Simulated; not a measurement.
# Gap series from V(110) / 4.75 Å vacuum / V(110), part 2 of 2

Aim: how fast does the conductance fall with the vacuum gap, starting from V(110) / 4.75 Å vacuum / V(110)?

unnamed code; plane-wave DFT, PBE, PAW files; density and current solved under bias between two reservoirs (Landauer), atoms on ideal sites; PAW set soft_1.

So far, I/V at the lowest positive bias, per cell (G₀): step 2 (gap of 4.75 Å) 0.0964.

### Step 3. Gap of 6.5 Å, plane to plane (continued)

Cell area 6.475 Å². Current through one cell, I against bias:

| bias (V) | current through one cell, I (μA) |
| --- | --- |
| 0.000 | 0 |
| 0.600 | 0.611 |

I/V at 0.6 V is 0.01314 G0 per cell, against 0.09640 at 4.75 Å. The conductance at 0 V is 3.7 times that: the 0 V transmission averaged over ±0.3 eV is 0.046; the step from there to 0.013 is the change of the transmission under bias.

### Step 4. Gap of 3.25 Å, plane to plane

The electrodes are moved to 3.25 Å; the physical settings stay.

The cell differs from the one that the last finished run ended in (c 67.574 → 64.324 Å).

The input, input.yaml:

```yaml
crystal:
  lattice:
    - [1.513, -2.1397051199, 0.0]
    - [1.513, 2.1397051199, 0.0]
    - [0.0, 0.0, 64.3235126372]
  atoms:
    - { symbol: V, position: [0.0, 0.0, 0.1088249026] }
    - { symbol: V, position: [0.5, 0.5, 0.1420896457] }
    - { symbol: V, position: [0.0, 0.0, 0.1753543887] }
    - { symbol: V, position: [0.5, 0.5, 0.2086191318] }
    - { symbol: V, position: [0.0, 0.0, 0.2418838748] }
    - { symbol: V, position: [0.5, 0.5, 0.2751486179] }
    - { symbol: V, position: [0.0, 0.0, 0.3084133609] }
    - { symbol: V, position: [0.5, 0.5, 0.341678104] }
    - { symbol: V, position: [0.0, 0.0, 0.374942847] }
    - { symbol: V, position: [0.5, 0.5, 0.4082075901] }
    - { symbol: V, position: [0.0, 0.0, 0.4414723331] }
    - { symbol: V, position: [0.5, 0.5, 0.4747370762] }
    - { symbol: V, position: [0.5, 0.5, 0.5252629238] }
    - { symbol: V, position: [0.0, 0.0, 0.5585276669] }
    - { symbol: V, position: [0.5, 0.5, 0.5917924099] }
    - { symbol: V, position: [0.0, 0.0, 0.625057153] }
    - { symbol: V, position: [0.5, 0.5, 0.658321896] }
    - { symbol: V, position: [0.0, 0.0, 0.6915866391] }
    - { symbol: V, position: [0.5, 0.5, 0.7248513821] }
    - { symbol: V, position: [0.0, 0.0, 0.7581161252] }
    - { symbol: V, position: [0.5, 0.5, 0.7913808682] }
    - { symbol: V, position: [0.0, 0.0, 0.8246456113] }
    - { symbol: V, position: [0.5, 0.5, 0.8579103543] }
    - { symbol: V, position: [0.0, 0.0, 0.8911750974] }
kpoints:
  mp_grid: { grid: [8, 8, 1] }
hamiltonian:
  xc: pbe
  pseudopotentials: { kind: paw, paw: { folder: soft_1 } }
scf:
  occupations: { method: fermi_dirac, width: 0.1 }
  max_iter: 80
output:
  current_voltage:
    leads: [[5, 7], [17, 19]]
    bias: [0.6]
    kmesh: [18, 18]
    de: 0.036
    electrode_ends: [11, 12]
  write_potential: true
  write_density: true
  volumetric_format: npy
```

On the command line:

```sh
$ dft run input.yaml --threads 8 --pin off --max-ram 15360MiB --backend cpu --events-out ev --progress --plain --runs-dir out
```

Numbers of over 12 decimals in the logs are rounded to 6 here.

Log:

```text
[...]
Crystal: 24 atoms, lattice volume = 416.479 Å³
Basis set: ecut = 420 eV, 8153 PW (Γ)
Bands: 188, of which v1, the nominal top of the filled ones, is band 156 counted from 1 (155 counted from 0)
Symmetry: 8 space group operations
[...]
k-points: 21 of 64
[...]
k-point 2: bands = [... 152 lower, 11.6137, 11.6509, 11.6551, 11.7136, 11.7165, 11.7680, 11.7696, 11.8187, ... 28 higher]
  k-point 20: bands = [... 152 lower, 12.8394, 12.9228, 12.9428, 12.9712, 12.9914, 13.4264, 13.4272, 13.4802, ... 28 higher]
--- Current–voltage curve ---
[...]
electrodes : end at 30.54 and 33.79 Å
  density    : 391 bands, filled at a thermal energy of 1.000e-1 eV; current at 300 K
[...]
At 0 V the conductance is 3.6451e-5 S, 5.6298e14 S/m².
[key lines of the parts left out:]
SCF converged after 19 iterations
Free energy (F): -69895.367685 eV
Fermi energy:    11.979976 eV
```

Wall time 9.4 min (8 threads of Arm Neoverse V1, shared host); peak memory 9.6 GiB; 66 min of CPU time.

This step gave:

| Item | Value |
| --- | --- |
| free energy | -69895.3677 eV |
| energy at zero smearing | -69894.6921 eV |
| Fermi energy | 11.98 eV |
| conductance at 0 V | 5.63e14 S/m² |
| conductance at 0 V per cell | 0.4705 G₀ |
| current at 0.6 V | 1.52e-5 A |
| voltage drop at 0.6 V | 0.4826 V |
| I/V at the lowest positive bias, per cell | 0.3270 G₀ |

Cell area 6.475 Å². The current through one cell, I by bias:

```csv
bias (V),"current through one cell, I (μA)"
0.000,0
0.600,15.2
```

I/V at 0.6 V is 0.3270 G0 per cell, against 0.01314 at 6.5 Å. The conductance at 0 V is 1.4 times that: the 0 V transmission averaged over ±0.3 eV is 0.47; the step from there to 0.33 is the change of the transmission under bias.

By hand for the two widest gaps: β = ln(0.0964/0.0131) / (6.5 − 4.75) Å = 1.14 Å⁻¹, and ħ²β²/8m = 0.9525 eV Å² × β² = 1.23 eV.

### Step 5. All levels side by side

Times are for 8 threads of Arm Neoverse V1, shared host. Results by setting:

| no. | gap (A, plane to plane) | I/V at the lowest positive bias, per cell (G₀) | current at 0.6 V (A) | time | memory (GiB) |
| --- | --- | --- | --- | --- | --- |
| 1 | 3.25 | 0.3270 | 1.52e-5 | 9.4 min | 9.6 |
| 2 | 4.75 | 0.09640 | 4.48e-6 | 8.8 min | 10 |
| 3 | 6.5 | 0.01314 | 6.11e-7 | 10 min | 10.0 |

The runs together. The transmission per spin at 0 V, zone mean by energy, zero at the Fermi level:

```csv
energy (eV),3.25,4.75,6.5
-0.288,0.504,0.261,0.0727
-0.252,0.547,0.309,0.0621
-0.216,0.535,0.316,0.0603
-0.180,0.522,0.305,0.0617
-0.144,0.502,0.303,0.0495
-0.108,0.489,0.294,0.0430
-0.072,0.491,0.296,0.0519
-0.036,0.477,0.279,0.0462
0.000,0.465,0.263,0.0507
0.036,0.455,0.253,0.0422
0.072,0.469,0.258,0.0385
0.108,0.454,0.268,0.0386
0.144,0.439,0.237,0.0387
0.180,0.421,0.211,0.0262
0.216,0.405,0.189,0.0264
0.252,0.395,0.187,0.0278
0.288,0.393,0.193,0.0420
```

### Step 6. Summary of results

```yaml
i_v_at_0p6_v_gap_3p25_a: 0.3270 G0 per cell
i_v_at_0p6_v_gap_4p75_a: 0.09640 G0 per cell
i_v_at_0p6_v_gap_6p5_a: 0.01314 G0 per cell
decay_constant_beta_over_all_gaps: 0.993 Å⁻¹
decay_constant_beta_between_the_two_widest_gaps: 1.14 Å⁻¹
apparent_barrier_2beta_2_8m_from_the_widest_gaps: 1.23 eV
```

What this shows: Between the two widest gaps the current (at 0.6 V) falls by a factor of 3.1 per ångström (β = 1.1 Å⁻¹), an apparent barrier of 1.2 eV. The gaps are counted from plane to plane of nuclei. Over all gaps β is 0.99 Å⁻¹, lower, since the current saturates towards contact (0.33 G0 per cell at 3.25 Å). That is far under a work function; overlap of the surface potentials can't be assumed to explain it, and resonant states of the two faces may carry the current. The conductance at 0 V is 1.4 times I/V at 3.25 Å, 2.8 times I/V at 4.75 Å and 3.7 times I/V at 6.5 Å. At 6.5 Å the 0 V transmission averaged over ±0.3 eV is 0.046; the step from there to 0.013 is the change of the transmission under bias. The decay is taken from the current. At 0.6 V the share of the bias that falls between the cuts in the two leads rises from 80 % at 3.25 Å to 98.6 % at 6.5 Å. On every other k-point the current at 6.5 Å differs by up to 13 % (at 0.6 V), so the mesh isn't converged.

[Logs are printed without paths, hosts, clocks, repeated set-up lines and the standing remarks that a program may print on its own settings, such as how far it seeks lower states.]

[Hosts, paths, dates, database ids (printed as entryN), source tags and the programs' standing remarks are cut or masked in the printed files.]
